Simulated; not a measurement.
# Phonon-limited resistivity of SrSiSn in the AlB2 type, part 4 of 4

Question: is the lattice of SrSiSn in the AlB2 type stable, and if so, what are its coupling constant and resistivity?

DFT PBE, scalar-relativistic, plane waves, PAW; PAW set soft_1.

So far, coupling constant λ: step 6 (electron–phonon run: q 2×2×2, k 4×4×4, scattering 8×8×8) 0.834. Also log mean phonon energy ħω_log (meV): step 6 11.7. The relaxed cell has a = 4.625, c = 4.647 Å (conventional setting).

The structure was built from a prototype and need not be the compound's stable phase.

## 7. Coupling and resistivity: q 3×3×2, k 6×6×6, scattering 8×8×8

The next rung changes the q mesh, which sets the reach of the force constants and couplings; the k mesh of the density and its response.

input.yaml

```yaml
crystal:
  lattice:
    - [4.6249394822, 0.0, 0.0]
    - [-2.3124697411, 4.0053150826, 0.0]
    - [0.0, 0.0, 4.6465231062]
  atoms:
    - { symbol: Sr, position: [0.0, 0.0, 0.0] }
    - { symbol: Si, position: [0.3333333333, 0.6666666667, 0.5] }
    - { symbol: Sn, position: [0.6666666667, 0.3333333333, 0.5] }
kpoints:
  mp_grid: { grid: [6, 6, 6] }
hamiltonian:
  xc: pbe
  pseudopotentials: { kind: paw, paw: { folder: soft_1 } }
scf:
  occupations: { method: methfessel_paxton, width: 0.2 }
output:
  eigenvalues: true
phonons:
  method: dfpt
  qmesh: [3, 3, 2]
  temperatures: { t_max: 1000, t_step: 50 }
  qpath:
    path:
      - [[0.0, 0.0, 0.0], [0.5, 0.0, 0.0], [0.33333333, 0.33333333, 0.0], [0.0, 0.0, 0.0], [0.0, 0.0, 0.5], [0.5, 0.0, 0.5], [0.33333333, 0.33333333, 0.5], [0.0, 0.0, 0.5]]
      - [[0.5, 0.0, 0.5], [0.5, 0.0, 0.0]]
      - [[0.33333333, 0.33333333, 0.5], [0.33333333, 0.33333333, 0.0]]
    npoints: 10
  electrical_resistivity:
    mesh: [8, 8, 8]
    temperatures: [20.0, 50.0, 77.0, 100.0, 150.0, 200.0, 300.0, 400.0, 600.0, 800.0]
  superconductivity: { mesh: [8, 8, 8] }
```

The run is started by

```
$ dft run input.yaml --threads 4 --pin off --max-ram 12288MiB --backend cpu --events-out ev --progress --plain --runs-dir out
```

Log:

```text
[the first part of the log is left out]
  E_xc         = -357.021582
  E_vxc        = -282.851621  (∫ρ·V_xc dr)
  E_paw        = -7571.048259  (= ΣΔE_a)
  E_vpaw       = -367.525900  (= ΣTr[D̂ρ^β])
  E_aug_tail   = 0.000317  (compensation charges beyond the density's cutoff)
  E_ewald      = -1932.793535
  E_smearing   = 0.004712  (= −TS)
  E_closure    = -0.000000  (closes the sum)
  Σ components = -10205.199872   (vs F -10205.199872, Δ=0.00e0)
--- Band table (eV; the first three rows and the last of 28) ---
  k-point 0: bands = ["-27.3678", "-13.1366", "-13.1366", "-13.0462", "-13.0430", "-13.0430", "-9.4227", "-9.3422", "-9.3422", "-1.9881", "6.0073", "6.1965", "6.1965", "6.6074", "8.6237", "9.9107", "9.9107", "11.4225"]
  k-point 1: bands = ["-27.3673", "-13.1363", "-13.1363", "-13.0450", "-13.0438", "-13.0438", "-9.4443", "-9.3404", "-9.3404", "-1.8746", "5.6527", "6.1192", "6.2872", "6.2872", "9.5004", "9.5004", "9.6003", "11.9124"]
  k-point 2: bands = ["-27.3664", "-13.1357", "-13.1357", "-13.0452", "-13.0452", "-13.0426", "-9.4870", "-9.3369", "-9.3369", "-1.6271", "4.5561", "6.2860", "6.4931", "6.4931", "8.9819", "8.9819", "10.8220", "11.0663"]
  k-point 27: bands = ["-27.3623", "-13.1339", "-13.1295", "-13.0504", "-13.0456", "-13.0326", "-9.4648", "-9.3948", "-9.3848", "0.4986", "0.5322", "4.4460", "6.6074", "6.6253", "10.3269", "10.6459", "10.9065", "13.0517"]
--- Phonons (Γ-DFPT): 6 representative perturbations + reference (Σ response iterations 24) ---
  ASR residual: 1.386e-4 → 0.000e0 eV/Å²; symmetrization residual: 1.367e-7 eV/Å²
  ASR residual per site (eV/Å²): 1.39e-4 1.88e-5 9.05e-6
  Γ frequencies (cm⁻¹): -50.65 0.00 0.00 0.00 99.51 99.51 136.55 278.03 278.03
--- Phonons (arbitrary-q DFPT): 6 irreducible q on the 3×3×2 mesh ---
  q = [0.0000, 0.0000, 0.0000] (star 1, of the zone-centre solve; hermiticity 3.63e-8, symmetrization 7.06e-12): -50.65 -0.00 -0.00 0.00 99.51 99.51 136.55 278.03 278.03
  q = [0.0000, 0.0000, -0.5000] (star 1, 6 solved perturbations in 240 linear systems a pass and spin channel, the states on 52 of 216 k-point pairs; hermiticity 8.72e-8, symmetrization 1.77e-10): -17.55 63.18 63.18 78.66 78.66 106.76 114.93 286.17 286.17
  q = [0.0000, 0.3333, 0.0000] (star 6, 9 solved perturbations on 84 of 216 k-point pairs; hermiticity 4.80e-8, symmetrization 5.38e-11): -29.35 28.82 59.57 80.84 91.90 113.14 122.93 250.16 259.40
  q = [0.0000, 0.3333, -0.5000] (star 6, 9 solved perturbations on 84 of 216 k-point pairs; hermiticity 1.03e-7, symmetrization 2.72e-10): 30.70 59.16 79.20 83.36 87.89 111.90 131.20 253.10 253.96
  q = [0.3333, 0.3333, 0.0000] (star 2, 6 solved perturbations in 372 linear systems a pass and spin channel, the states on 84 of 216 k-point pairs; hermiticity 2.79e-7, symmetrization 4.80e-8): 53.96 68.05 71.50 73.61 86.13 105.66 133.83 229.00 270.23
  q = [0.3333, 0.3333, -0.5000] (star 2, 6 solved perturbations in 372 linear systems a pass and spin channel, the states on 84 of 216 k-point pairs; hermiticity 5.34e-7, symmetrization 2.66e-7): 28.34 55.12 75.13 90.37 96.61 116.88 121.59 223.49 261.27
  sum rule: each row above includes the acoustic sum rule's correction from the zone centre's row sums; it moved no ω² by more than (0.66 cm⁻¹)²
  mesh force constants: q→R imaginary residual 0.00e0; ASR residual 1.386e-4 → 0.000e0 eV/Å²; symmetrization residual 7.994e-15 eV/Å²
  interpolated dispersion: 93 rows × 9 modes
  density of states and harmonic sums: on the 15×15×14 q-mesh, interpolated from the force constants of a 3×3×2 supercell (no non-analytic term)
  largest difference from the sums on the solved wave vectors: F 8.84e-2 eV, S 1.14e-4 and C_V 2.56e-5 eV/K
  zero-point energy: 0.065295 eV/cell   skipped modes (ω ≤ 0): 81, of them read as no rigid motion or as one in doubt: 78 (3.187e-1 modes/cell left out, lowest -50.65 cm⁻¹)   left out of the sums: 3.55e-2 of the cell's modes: C_V's classical limit lies that fraction below 3 k_B per atom; for a crystal, a wire or a layer, F and S can be off by more, and a phonons.interpolated_qmesh denser along its periods is the remedy for the sampling
Error: electrical resistivity: the mode of lowest frequency at the wavevector [0.0000, 0.0000, 0.0000] is imaginary, -50.65 cm⁻¹ (written negative): the force constants describe an unstable lattice; relax the structure, enlarge phonons.supercell (under dfpt, kpoints.mp_grid), or, with a block electrical_resistivity or superconductivity, name a file of force constants under which the crystal is stable (phonons.electron_phonon_force_constants)
The harmonic force constants that this run solved are whole in <dir>
```

Elapsed: 2.5 min, on 4 threads of Arm Neoverse V1, shared host; peak memory 0.7 GiB.

The run ended with an error.

The program's message: “electrical resistivity: the mode of lowest frequency at the wavevector [0.0000, 0.0000, 0.0000] is imaginary, -50.65 cm⁻¹ (written negative): the force constants describe an unstable lattice; relax th …”

The run stops because a mode is imaginary on the scattering mesh, where no scattering rate is defined; denser k meshes, other smearings and, between solved wavevectors, finer q meshes show whether the instability is real.

## 8. Summary of results

| Item | Value |
| --- | --- |
| run | PBE, q 2×2×2, k 4×4×4, scattering 8×8×8 |
| coupling constant λ | 0.834 |
| log mean phonon energy ħω_log | 11.7 meV |
| states at the Fermi level | 0.746 states/eV/spin/cell |
| resistivity at 300 K | 24.7, 24.7, 96.1 μΩ cm (xx, yy, zz) |
| Drude plasma energy | 6.30, 6.30, 3.03 eV (xx, yy, zz) |
| resistivity times mean free path | 11.0, 11.0, 40 × 10⁻¹⁶ Ω m² (xx, yy, zz) |
| change between its two finest scattering meshes | λ 1666 %, resistivity at 300 K 203 % |
| time of that run | 54 s |

In words: On the last rung that gave a resistivity at the base settings (q 2×2×2, k 4×4×4, scattering 8×8×8), SrSiSn in the AlB2 type has λ = 0.83 and a phonon-limited resistivity of 48.5 μΩ cm at 300 K. Twice the integral of α²F/ω over this curve gives λ = 0.83, half of it from below 11.7 meV. The coupling is strong (λ = 0.83), so phonons raise the electrons' mass at the Fermi surface by about 83 %, if this value holds on finer meshes. A run on finer meshes found an imaginary mode, so the lattice is likely unstable and these couplings and resistivities describe no stable crystal. By the run's own test λ moves by 1666 % between the two scattering meshes. Values of ρ(T) under 50 K rest on the softest modes, mostly interpolated ones, and are the least sure of the table. The high-temperature form ρ = 2π k_B T λ_tr/(ħ ε₀ ω_p²) gives 25.8 μΩ cm along x at 300 K, against 24.7 from the Boltzmann equation. Conduction is anisotropic: the resistivity differs by a factor of 3.9 between the axes. By their share in the modes' patterns, Sn atoms take 37 % of λ. The three lowest branches give 42 % of λ. By the run's own test, which takes the component that moves most, the resistivity at 300 K moves by 203 % between its two finest scattering meshes, so it is not converged. Only scattering by harmonic phonons counts; impurities, grain boundaries and thermal expansion are left out. The phonon runs are not spin-polarised. The structure was built by hand as an ordered model, and its stability against other phases was not tested.

[Logs are printed without paths, hosts, clocks, repeated set-up lines and the standing remarks that a program may print on its own settings, such as how far it seeks lower states.]

[Hosts, paths, dates, database ids (printed as entryN), source tags and the programs' standing remarks are cut or masked in the printed files.]
